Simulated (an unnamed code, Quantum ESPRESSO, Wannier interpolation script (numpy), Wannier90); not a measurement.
# 2H TaSe2 monolayer: spin Hall conductivity from Wannier functions, part 3 of 3

How well does 2H TaSe2 monolayer turn a charge current into a spin current?

Quantum ESPRESSO and Wannier90; PBE, plane waves, spinors with spin–orbit coupling; Wannier interpolation.

So far. Step 4 (SCF on spinors): The run, held to time reversal, converged; its Fermi energy lies at 1.04 eV on this program's zero.

### Step 10. Interpolation on dense meshes

Level of this step: Wannier interpolation of PBE plane-wave DFT on spinors with spin-orbit coupling, PseudoDojo norm-conserving fully relativistic potentials; rigid bands, intrinsic parts (Wannier interpolation script (numpy)).

Now the model is summed over the zone. Several meshes show the convergence; the finer ones use the symmetry of the state to skip equivalent points.

A script takes Wannier90's subspace and gauge as they are, with no iterations of its own, and reads the exact spin matrices. Pairs of states closer than 0.02 eV are damped in the spin and orbital sums (the key broadening serves the optics alone). Meshes are rounded to multiples of the Wannier mesh, and the results are averaged over the point group, which imposes its zeros and equalities. The cell holds 16.8 Å along the normal, vacuum included. Logs give S/cm of that cell; tables and results give the sheet's conductance, and components with a current or field along the normal have no meaning.

Contents of berry.in:

```
seed = w
model = wannier90
reduce_mesh = true
fermi_energy = 1.03804
temperature = 300
threads = 4
electrons = 17
meshes = 55 55 1  115 115 1  175 175 1
outer_window = -13.2 21.91
frozen_window = -13.2 4.04
broadening = 0.1
plane = -0.5 -0.5 -0.0  1 0 0  0 1 0
plane_points = 61
node_window = 0.2
node_mesh = 14
```

On the command line:

```sh
> python berry.py berry.in
```

Log:

```text
Wannier interpolation of Berry-phase quantities

 bands 94, functions 28, k-points 25 (5 5 1), neighbours 8
 states in the outer window: 76 to 92; frozen: 20 to 22
 subspace: Omega_I = 36.2434 A^2 [...]; least singular value of the projections 2.86e-01; [...]; share on the trial orbitals 0.9571
 total spread 47.5627 A^2
   n      centre (A)                     spread (A^2)
   1   -0.0002    0.0001    8.3800     2.5008
   2   -0.0002    0.0001    8.3800     2.5008
   3    0.0000    0.0000    8.3800     1.8405
   4    0.0000    0.0000    8.3800     1.8405
   5    0.0000    0.0310    8.3800     1.2107
   6    0.0000    0.0310    8.3800     1.2107
[...]
sums are averaged over 24 operations of the point group (12 with time reversal)
 Fermi level of the model for 17 electrons at 300 K: 1.0222 eV (-16 meV from the typed one)
 model ready after 1 s

 anomalous Hall conductivity at the Fermi level (S/cm)
   mesh            T = 0: yz          zx          xy    |  T: yz          zx          xy       seconds   points summed
   55   55    1          0.0         0.0         0.0  |         0.0         0.0         0.0       1.0      3025
  115  115    1          0.0         0.0         0.0  |         0.0         0.0         0.0       0.5      1400
  175  175    1          0.0         0.0         0.0  |         0.0         0.0         0.0       1.0      3000
 mesh 55 55 1: spin Hall z:xy x:yz y:zx     -52.5       9.8       3.9; orbital     203.4     -32.4     172.4; Nernst   0.000   0.000   0.000
 mesh 115 115 1: spin Hall z:xy x:yz y:zx     -52.5       9.8       3.9; orbital     203.5     -32.5     172.4; Nernst   0.000   0.000   0.000
 mesh 175 175 1: spin Hall z:xy x:yz y:zx     -52.5       9.8       3.9; orbital     203.5     -32.5     172.4; Nernst   0.000   0.000   0.000
 largest part removed by the averaging on the shifted mesh 55 55 1 (noise of model and mesh): ahc 0, shc 0, ohc 0

 at the Fermi level, T = 300 K: states below 17.000, density of states 2.435 /eV a cell
[...]
plasma energies xx yy zz (eV):    2.088    2.088    0.000
[...]
spin Hall conductivity ((hbar/e) S/cm); rows current, columns field
   x         0.0        0.0        0.0
             0.0        0.0        9.8
             0.0       -3.9        0.0
   y         0.0        0.0       -9.8
             0.0        0.0        0.0
             3.9        0.0        0.0
   z         0.0      -52.5        0.0
            52.5        0.0        0.0
             0.0        0.0        0.0
 orbital (atom-centred) Hall conductivity ((hbar/e) S/cm); rows current, columns field
   x         0.0        0.0        0.0
             0.0        0.0      -32.5
             0.0     -172.4        0.0
   y         0.0        0.0       32.5
             0.0        0.0        0.0
           172.4        0.0        0.0
   z         0.0      203.5        0.0
          -203.5        0.0        0.0
             0.0        0.0        0.0
[...]
curvature map on 61 x 61 points: largest |Omega| x y z (A^2)        0.0        0.0        4.0

 touching points of neighbouring bands within 0.2 eV: 0 found (0 s; the search isn't exhaustive)
    k (fractional)              lower band  E-EF (eV)  Chern number

 done after 5 s
```

The job ended after 5.2 s (4 threads of Arm Neoverse V2, shared host; peak memory 0.2 GiB).

The model follows the run's bands within 1.5 eV of the Fermi energy to 35 meV r.m.s. and 136 meV at worst, inside the 50 and 400 meV that were set as limits.

On the meshes from coarse to fine the spin Hall component z:xy at 300 K reads -0.227, -0.227 and -0.227 (hbar/e) e²/h. The last step changes it by under 1 %, so at the Fermi energy the sum has settled for this model.

T = 300 K, mesh [175, 175, 1]. Table of spin Hall conductivity, z:xy by shift of the Fermi energy, zero at the neutral filling:

```tsv
shift of the Fermi energy (eV)	spin Hall conductivity, z:xy ((hbar/e) e²/h)
-1.50	-0.019
-1.35	0.02
-1.20	0.248
-1.05	0.851
-0.95	0.821
-0.80	0.223
-0.65	0.045
-0.50	0.042
-0.35	-0.004
-0.20	-0.156
-0.05	-0.237
0.00	-0.227
0.05	-0.202
0.20	-0.155
0.35	-0.152
0.50	-0.165
0.65	-0.11
0.80	-0.022
0.95	0.028
1.05	0.029
1.20	0.029
1.35	0.029
1.50	0.029
```

Sign(Ω) log10(1 + |Ω|/Å²), Ω along z of the filled states over k along [1.0, 0.0, 0.0] and k along [0.0, 1.0, 0.0].

Ten even steps from '_' (-0.622) to '@' (0.622), each cell a mean:
```
++::--====================::--****==****++--::::==++**++**##
****==::::::----------....::--****++**++............::****++
++##**==--::..__::::..__..::==++##****++................++++
++####**++--::____....____::==++##%%****--................**
++++%%%%##**==::__..______..--**##%%%%++++::..............==
++++**@@@@%%##++--::::..::::--**%%@@@@%%**++--............--
++++**##@@@@%%##++==--::::--==++##@@@@%%##**++==--........==
++++**%%%%@@@@####++==------==++**##%%@@%%%%##++++++----==**
++**%%@@@@@@%%####****++======++**####%%%%@@@@@@##**++****++
++######%%%%%%####****++++====++++****####%%%%%%######++++++
******************++++++++++==++++++++++******************##
::------------------======================------------------
======::::::......::::----====++++====----::::......::::::==
==----==--::______....::::--==++++++==----::::..______..--==
--++****======::....__..::--==++******++==::::____....--====
++%%%%%%%%**++==--::..____::==++**####**++==::..____::--====
**%%%%%%%%%%%%**==--..____..--**####%%####**==::..____--====
++%%%%%%%%%%%%%%##====....::--**%%@@@@@@%%@@##++--::....====
--%%%%%%%%%%%%%%%%**----..::==++##@@@@%%%%@@@@##**==--::::==
====%%%%%%%%%%%%%%%%==----::==++##%%@@%%####@@%%##**++--::==
==----##%%%%%%%%%%%%==--==----**##%%%%**********######++----
::--==--==++####**==----++----**##++++++++++++++++++++**##==
```
Columns: k along [1.0, 0.0, 0.0] from -0.5 to 0.5; rows upwards: k along [0.0, 1.0, 0.0] from -0.5 to 0.5.

### Step 11. Spin Hall conductivity by postw90

postw90 gives one component by its own formula, as a check of size and sign.

Contents of w.win:

```
(the same file with)
berry = true
berry_task = shc
shc_method = qiao
berry_kmesh = 50 50 1
shc_alpha = 1
shc_beta = 2
shc_gamma = 3
kubo_adpt_smr = false
kubo_smr_fixed_en_width = 0.02
fermi_energy_min = 0.0380
fermi_energy_max = 2.0380
fermi_energy_step = 0.1
```

On the command line:

```sh
> OMP_NUM_THREADS=1 mpirun -n 4 postw90.x w > shc.out
```

Log:

```text
[excerpt: banners, tables of k-points and intermediate centres left out]
                                    SYSTEM
                                    ------
                              Lattice Vectors (Ang)
                    a_1     3.471418   0.000000   0.000000
                    a_2    -1.735709   3.006337   0.000000
                    a_3     0.000000   0.000000  16.760000
                   Unit Cell Volume:     174.91159  (Ang^3)
                        Reciprocal-Space Vectors (Ang^-1)
                    b_1     1.809976   1.044990  -0.000000
                    b_2     0.000000   2.089981   0.000000
                    b_3     0.000000  -0.000000   0.374892
 *----------------------------------------------------------------------------*
 |   Site       Fractional Coordinate          Cartesian Coordinate (Ang)     |
 +----------------------------------------------------------------------------+
 | ta   1   0.00000   0.00000   0.50000   |    0.00000   0.00000   8.38000    |
 | se   1   0.33333   0.66667   0.60007   |   -0.00000   2.00422  10.05714    |
 | se   2   0.33333   0.66667   0.39993   |   -0.00000   2.00422   6.70286    |
 *----------------------------------------------------------------------------*
 *-------------------------------- POSTW90 -----------------------------------*
 |  Number of Wannier Functions               :                28             |
 |  Number of electrons per state             :                 1             |
 |  Scissor shift applied to conduction bands :             0.000             |
 |  Number of valence bands                   :       not defined             |
 |  Fermi energy     :      21 steps from    0.038 to    2.038 eV             |
 |  Output verbosity (1=low, 5=high)          :                 1             |
[... cut ...]
 | Completeness relation is fully satisfied [Eq. (B1), PRB 56, 12847 (1997)]  |
 +----------------------------------------------------------------------------+
 |                  b_k Vectors (Ang^-1) and Weights (Ang^2)                  |
 |                  ----------------------------------------                  |
 |            No.         b_k(x)      b_k(y)      b_k(z)        w_b           |
 |            ---        --------------------------------     --------        |
 +----------------------------------------------------------------------------+
 |                           b_k Directions (Ang^-1)                          |
 |                           -----------------------                          |
 |            No.           x           y           z                         |
 |            ---        --------------------------------                     |
 +----------------------------------------------------------------------------+
 Reading restart information from file w.chk :
 written on   at 22:58:13 ... done
 Reading overlaps from w.mmn in get_AA_R
 Computed and read Wannier centres different. This can happen for guiding_centres=T
 Reading spin matrices from w.spn in get_SS_R : Created
 Reading spin matrices from w.spn in get_SHC_R : Created
 Reading overlaps from w.mmn in get_SHC_R
 Properties calculated in module  b e r r y
   * Spin Hall Conductivity
     Qiao's SHC (Phys.Rev.B 98.214402)
     Fermi energy scan
 Calculation started
   k-points       wall      diff
 Interpolation grid: 50 50 1
 Using fixed smearing
       fixed smearing width    0.020 eV
 Output data files related to Spin Hall conductivity:
   * w-shc-fermiscan.dat
 All done: postw90 exiting
```

T = 0 K, mesh [50, 50, 1]. Spin Hall conductivity, z:xy against shift of the Fermi energy, zero at the Fermi energy typed for the model:

```tsv
shift of the Fermi energy (eV)	spin Hall conductivity, z:xy ((hbar/e) e²/h)
-1.000	0.96
-0.900	0.642
-0.800	0.142
-0.700	0.032
-0.600	0.032
-0.500	0.031
-0.400	0.008
-0.300	-0.068
-0.200	-0.191
-0.100	-0.243
0.000	-0.237
0.100	-0.198
0.200	-0.187
0.300	-0.182
0.400	-0.196
0.500	-0.18
0.600	-0.135
0.700	-0.077
0.800	-0.007
0.900	0.01
1.000	0.01
```

The scan is centred on the Fermi energy typed for the model. At zero temperature and on this coarse mesh it is a rough check: at zero shift it gives -0.237 against -0.227 from the script's dense sum, whose Fermi energy is moved by -16 meV.

### Step 12. By hand

The log gives -52.5 (ħ/e) × S/cm for a cell 16.76 Å high. A sheet's conductance is that value times the height: -52.5 S/cm × 16.76×10⁻⁸ cm = -0.880×10⁻⁵ S. One quantum is e²/h = 3.874×10⁻⁵ S, so the sheet carries -0.227 (ħ/e) × e²/h, whatever the vacuum.

### Step 13. Results

```yaml
spin_hall_conductivity_z_xy_spin_current_field_at_300_k: -0.227 (hbar/e) e²/h
orbital_hall_conductivity_z_xy_at_300_k_atom_centred_l_of_all_projected_shells: 0.88 (hbar/e) e²/h
wannier_functions: 28, miss along the path 35 meV r.m.s. near the Fermi energy
```

What this shows: The spin Hall conductivity z:xy is -0.227 (hbar/e) e²/h. The curvature on the map reaches about 4.0 Å². Only the intrinsic part is computed; wherever there are carriers, scattering adds side-jump and skew parts of either sign.

[Logs and program files are shortened in this print: banners, set-up blocks, solver, clock and traceback lines can be left out without a mark of their own.]

[Logs are printed without paths, hosts, clocks, repeated set-up lines and the standing remarks that a program may print on its own settings, such as how far it seeks lower states.]

[Hosts, paths, dates, database ids (printed as entryN), source tags and the programs' standing remarks are cut or masked in the printed files.]

[Where a cell is said to come from a database of computed structures, the database is the Materials Project.]

[Lattice constants of own cells that a recipe calls measured were typed without a cited source.]

[This study's Quantum ESPRESSO runs used version 7.5.]
